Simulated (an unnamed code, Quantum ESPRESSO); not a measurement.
## ScB (Pm-3m): faulty phonon inputs

What do faulty inputs do to a phonon run on ScB (Pm-3m)?

Calculated with Quantum ESPRESSO 7.5; DFT PBE, scalar-relativistic, plane waves, PseudoDojo norm-conserving pseudopotentials.

The structure was built from a prototype and need not be the compound's stable phase.

### Step 1. Starting point

Symmetry: Pm-3m, No. 221, cubic system. Conventional cell: a = 2.963 Å, b = 2.963 Å, c = 2.963 Å, α = 90.00°, β = 90.00°, γ = 90.00°. Nearest to Sc lie 8 B at 2.57 Å. B has 8 Sc at 2.57 Å nearest. Farther neighbours are not listed.

### Step 2. Self-consistent run for the response

Perturbation theory inherits every error of the wavefunctions, so the threshold is set near the limit of the arithmetic. Occupations are smeared.

scf.in

```
&CONTROL
  calculation = 'scf'
  prefix      = 'x'
  outdir      = './tmp'
  pseudo_dir  = './pseudo'
  tprnfor     = .true.
  tstress     = .true.
/
&SYSTEM
  ibrav       = 0
  nat         = 2
  ntyp        = 2
  ecutwfc     = 78.0
  occupations = 'smearing'
  smearing    = 'mv'
  degauss     = 0.02
/
&ELECTRONS
  conv_thr         = 1.0d-12
  mixing_beta      = 0.7
  electron_maxstep = 100
/
ATOMIC_SPECIES
 Sc     44.9559  Sc.upf
 B      10.8100  B.upf
CELL_PARAMETERS angstrom
     2.962605749    0.000000000    0.000000000
     0.000000000    2.962605749    0.000000000
     0.000000000    0.000000000    2.962605749
ATOMIC_POSITIONS crystal
 Sc     0.500000000   0.500000000   0.500000000
 B      0.000000000   0.000000000   0.000000000
K_POINTS automatic
 12 12 12 0 0 0
```

Run with:

```bash
$ OMP_NUM_THREADS=1 mpirun -n 4 pw.x -nk 4 -in scf.in > scf.out
```

The log of the run:

```text
[banners, grids, parts of the stress and lines that vanish by symmetry left out]
Program PWSCF v.7.5
     Message from routine setup:
     using ibrav=0 with symmetry is DISCOURAGED, use correct ibrav instead
[...]
kinetic-energy cutoff     =      78.0000  Ry
     charge density cutoff     =     312.0000  Ry
     scf convergence threshold =      1.0E-12
[...]
Exchange-correlation= PBE
                           (   1   4   3   4   0   0   0)
[...]
48 Sym. Ops., with inversion, found
[...]
number of k points=    84  Marzari-Vanderbilt smearing, width (Ry)=  0.0200
[...]
End of self-consistent calculation
[...]
the Fermi energy is    11.9158 ev
!    total energy              =    -102.66802037 Ry
[...]
convergence has been achieved in  14 iterations
[...]
atom    1 type  1   force =     0.00000000    0.00000000    0.00000000
     atom    2 type  2   force =     0.00000000    0.00000000    0.00000000
     Total force =     0.000000     Total SCF correction =     0.000000
[...]
total   stress  (Ry/bohr**3)                   (kbar)     P=        3.04
[...]
XML data file, charge density, pseudopotentials, collected wavefunctions

   JOB DONE.
```

The job ended after 6.9 s (4 MPI ranks of Arm Neoverse V2, shared host; 27 s of CPU time).

Read from the output:

```
volume per atom   : 13.00 Å³
pressure          : 0.304 GPa
gap on the k-mesh : 0 eV
```

The cell stands at 0.30 GPa, close enough for stiff modes, while soft ones can move.

### Step 3. Zone-centre response

At q = 0 one unit cell holds all displacements; symmetry groups them into irreducible representations that are solved one by one. With smeared occupations no response to a homogeneous field can be asked.

ph.in

```
phonons
&INPUTPH
  prefix       = 'x'
  outdir       = './tmp'
  fildyn       = 'g.dyn'
  tr2_ph       = 1.0d-18
  alpha_mix(1) = 0.4
  nmix_ph      = 8
/
0.000000000 0.000000000 0.000000000
```

Run with:

```bash
$ OMP_NUM_THREADS=1 mpirun -n 4 ph.x -nk 4 -in ph.in > ph.out
```

The log of the run:

```text
[banners, grids, parts of the stress and lines that vanish by symmetry left out]
[banner, memory and clock lines left out]
Program PHONON v.7.5

     ./tmp/x.save/

     IMPORTANT: XC functional enforced from input :
     Exchange-correlation= PBE
                           (   1   4   3   4   0   0   0)
     Any further DFT definition will be discarded
     Please, verify this is what you really want

     G-vector sticks info

     Reading collected, re-writing distributed wavefunctions in ./tmp/

     Number and degeneracy of irreps per q-point
       N         xq(1)         xq(2)         xq(3)   N irreps
       1   0.000000000   0.000000000   0.000000000       2
        3   3

     Calculation of q =    0.0000000   0.0000000   0.0000000

     phonons

     bravais-lattice index     =            0
     lattice parameter (alat)  =       5.5985  a.u.
     unit-cell volume          =     175.4762 (a.u.)^3
     number of atoms/cell      =            2
     number of atomic types    =            2
     kinetic-energy cut-off    =      78.0000  Ry
     charge density cut-off    =     312.0000  Ry
     convergence threshold     =      1.0E-18
     beta                      =       0.4000
     number of iterations used =            8
     Exchange-correlation= PBE
                           (   1   4   3   4   0   0   0)

     celldm(1)=    5.59851  celldm(2)=    0.00000  celldm(3)=    0.00000
     celldm(4)=    0.00000  celldm(5)=    0.00000  celldm(6)=    0.00000

     crystal axes: (cart. coord. in units of alat)
               a(1) = (  1.0000  0.0000  0.0000 )
               a(2) = (  0.0000  1.0000  0.0000 )
               a(3) = (  0.0000  0.0000  1.0000 )

     reciprocal axes: (cart. coord. in units 2 pi/alat)
               b(1) = (  1.0000  0.0000  0.0000 )
               b(2) = (  0.0000  1.0000  0.0000 )
               b(3) = (  0.0000  0.0000  1.0000 )

     Atoms inside the unit cell:

     Cartesian axes

     site n.  atom      mass           positions (alat units)
        1  Sc     44.9559   tau(    1) = (    0.50000    0.50000    0.50000  )
        2  B      10.8100   tau(    2) = (    0.00000    0.00000    0.00000  )

     Computing dynamical matrix for
                    q = (   0.0000000   0.0000000   0.0000000 )

     49 Sym.Ops. (with q -> -q+G )

     G cutoff =  247.7082  (  16279 G-vectors)     FFT grid: ( 32, 32, 32)

     number of k points=    84  Marzari-Vanderbilt smearing, width (Ry)=  0.0200
                       cart. coord. in units 2pi/alat
        k(    1) = (   0.0000000   0.0000000   0.0000000), wk =   0.0011574
        k(    2) = (   0.0000000   0.0000000   0.0833333), wk =   0.0069444
        k(    3) = (   0.0000000   0.0000000   0.1666667), wk =   0.0069444
        [... further k-points left out ...]

     PseudoPot. # 1 for Sc read from file:
     ./pseudo/Sc.upf
     Pseudo is Norm-conserving + core correction, Zval = 11.0
     Using radial grid of 1662 points,  6 beta functions with:
                l(1) =   0
                l(2) =   0
                l(3) =   1
                l(4) =   1
                l(5) =   2
                l(6) =   2

     PseudoPot. # 2 for B  read from file:
     ./pseudo/B.upf
     Pseudo is Norm-conserving + core correction, Zval =  3.0
     Using radial grid of 1534 points,  4 beta functions with:
                l(1) =   0
                l(2) =   0
                l(3) =   1
                l(4) =   1

     Mode symmetry, O_h (m-3m)  point group:

     Atomic displacements:
     There are    2 irreducible representations

     Representation     1      3 modes -  To be done

     Representation     2      3 modes -  To be done

     Alpha used in Ewald sum =   2.8000

     Representation #   1 modes #   1   2   3

     Self-consistent Calculation
      thresh= 1.000E-02 alpha_mix =  0.400 |ddv_scf|^2 =  9.432E-08
      thresh= 3.071E-05 alpha_mix =  0.400 |ddv_scf|^2 =  7.745E-09
      thresh= 8.801E-06 alpha_mix =  0.400 |ddv_scf|^2 =  2.164E-10
      thresh= 1.471E-06 alpha_mix =  0.400 |ddv_scf|^2 =  1.904E-11
      thresh= 4.364E-07 alpha_mix =  0.400 |ddv_scf|^2 =  8.597E-14
      thresh= 2.932E-08 alpha_mix =  0.400 |ddv_scf|^2 =  2.256E-14
      thresh= 1.502E-08 alpha_mix =  0.400 |ddv_scf|^2 =  1.004E-16
      thresh= 1.002E-09 alpha_mix =  0.400 |ddv_scf|^2 =  5.171E-19

     End of self-consistent calculation

     Convergence has been achieved

     Representation #   2 modes #   4   5   6

     Self-consistent Calculation
      thresh= 1.000E-02 alpha_mix =  0.400 |ddv_scf|^2 =  4.736E-06
      thresh= 2.176E-04 alpha_mix =  0.400 |ddv_scf|^2 =  2.124E-07
      thresh= 4.609E-05 alpha_mix =  0.400 |ddv_scf|^2 =  7.150E-09
      thresh= 8.456E-06 alpha_mix =  0.400 |ddv_scf|^2 =  6.509E-11
      thresh= 8.068E-07 alpha_mix =  0.400 |ddv_scf|^2 =  4.693E-12
      thresh= 2.166E-07 alpha_mix =  0.400 |ddv_scf|^2 =  6.037E-13
      thresh= 7.770E-08 alpha_mix =  0.400 |ddv_scf|^2 =  1.703E-15
      thresh= 4.127E-09 alpha_mix =  0.400 |ddv_scf|^2 =  7.651E-17
      thresh= 8.747E-10 alpha_mix =  0.400 |ddv_scf|^2 =  1.201E-18
      thresh= 1.096E-10 alpha_mix =  0.400 |ddv_scf|^2 =  5.586E-21

     End of self-consistent calculation

     Convergence has been achieved

     Number of q in the star =    1
     List of q in the star:
          1   0.000000000   0.000000000   0.000000000

     Diagonalizing the dynamical matrix

     q = (    0.000000000   0.000000000   0.000000000 )

 **************************************************************************
     freq (    1) =      -0.476092 [THz] =     -15.880705 [cm-1]
     freq (    2) =      -0.476092 [THz] =     -15.880705 [cm-1]
     freq (    3) =      -0.476092 [THz] =     -15.880705 [cm-1]
     freq (    4) =       9.900694 [THz] =     330.251595 [cm-1]
     freq (    5) =       9.900694 [THz] =     330.251595 [cm-1]
     freq (    6) =       9.900694 [THz] =     330.251595 [cm-1]
 **************************************************************************

     Mode symmetry, O_h (m-3m)  point group:

     freq (   1-   3) =        -15.9  [cm-1]   --> T_1u G_15  G_4- I
     freq (   4-   6) =        330.3  [cm-1]   --> T_1u G_15  G_4- I
```

Elapsed: 49 s, on 4 MPI ranks.

Read from the output:

* largest acoustic frequency at the zone centre before the sum rule: -15.88 cm⁻¹
* highest optical zone-centre mode (no LO-TO term): 330.2 cm⁻¹
* lowest optical zone-centre mode: 330.2 cm⁻¹

The acoustic modes at Γ come out as far as 15.9 cm⁻¹ from zero, where they should vanish, a sizeable error of basis and grid.

### Step 4. Ground state: a potential file that isn't there

A fault is put into the input on purpose.

scf.in: that of step 2 with these lines changed.

```diff
@@ -18,8 +18,8 @@
 &ELECTRONS
-  conv_thr         = 1.0d-12
+  conv_thr         = 1.0d-10
   mixing_beta      = 0.7
-  electron_maxstep = 100
+  electron_maxstep = 60
 /
 ATOMIC_SPECIES
- Sc     44.9559  Sc.upf
+ Sc     44.9559  Sc.UPF
  B      10.8100  B.upf
```

Run with:

```bash
$ OMP_NUM_THREADS=1 mpirun -n 4 pw.x -nk 4 -in scf.in > scf.out
```

The log of the run:

```text
[banner, memory and clock lines left out]
Program PWSCF v.7.5

 %%%%%%%%%%%%%%%%%%%%%%%%%%%%%%%%%%%%%%%%%%%%%%%%%%%%%%%%%%%%%%%%%%%%%%%%%%%%%%
     Error in routine readpp (1):
     file ./pseudo/Sc.UPF not found
 %%%%%%%%%%%%%%%%%%%%%%%%%%%%%%%%%%%%%%%%%%%%%%%%%%%%%%%%%%%%%%%%%%%%%%%%%%%%%%

     stopping ...
[abort message of the MPI launcher left out]
[abort message of the MPI launcher left out]
```

Wall time 0.52 s (4 MPI ranks).

The program refused the input: “Error in routine readpp (1): file ./pseudo/Sc.UPF not found”.

The fault: a potential file that isn't there.

File names are case-sensitive and are looked up in pseudo_dir.

### Step 5. Zone-centre response: too few response iterations

A fault is put into the input on purpose.

It starts from a fresh copy of the ground state of step 2.

ph.in

```
phonons
&INPUTPH
  prefix       = 'x'
  outdir       = './tmp'
  fildyn       = 'b.dyn'
  tr2_ph       = 1.0d-18
  alpha_mix(1) = 0.4
  nmix_ph      = 8
  niter_ph     = 3
/
0.000000000 0.000000000 0.000000000
```

Run with:

```bash
$ OMP_NUM_THREADS=1 mpirun -n 4 ph.x -nk 4 -in ph.in > ph.out
```

The log of the run:

```text
[banners, grids, parts of the stress and lines that vanish by symmetry left out]
[banner, memory and clock lines left out]
Program PHONON v.7.5

[...]
Exchange-correlation= PBE
                           (   1   4   3   4   0   0   0)
[...]
kinetic-energy cut-off    =      78.0000  Ry
     charge density cut-off    =     312.0000  Ry
     convergence threshold     =      1.0E-18
[...]
Exchange-correlation= PBE
                           (   1   4   3   4   0   0   0)
[...]
q = (   0.0000000   0.0000000   0.0000000 )
     49 Sym.Ops. (with q -> -q+G )
     G cutoff =  247.7082  (  16279 G-vectors)     FFT grid: ( 32, 32, 32)
     number of k points=    84  Marzari-Vanderbilt smearing, width (Ry)=  0.0200
[...]
Mode symmetry, O_h (m-3m)  point group:
[...]
Representation #   1 modes #   1   2   3
[...]
End of self-consistent calculation

     No convergence has been achieved
```

It took 8.2 s on 4 MPI ranks.

The run stopped without converging: “No convergence has been achieved”.

The fault: too few response iterations.

The loop was cut before tr2_ph was met; niter_ph has to be raised, or the run recovered.

### Step 6. Results

```
A potential file that isn't there (pw.x) : refused: Error in routine readpp (1): file ./pseudo/Sc.UPF not found
Too few response iterations (ph.x)       : not converged: No convergence has been achieved
```

In words: An error message ends the chain for a potential file that isn't there. With too few response iterations the run ends without a converged result.

[Host names and launcher messages were left out of these logs when they were recorded.]

[Logs are printed without paths, hosts, clocks, repeated set-up lines and the standing remarks that a program may print on its own settings, such as how far it seeks lower states.]

[Hosts, paths, dates, database ids (printed as entryN), source tags and the programs' standing remarks are cut or masked in the printed files.]
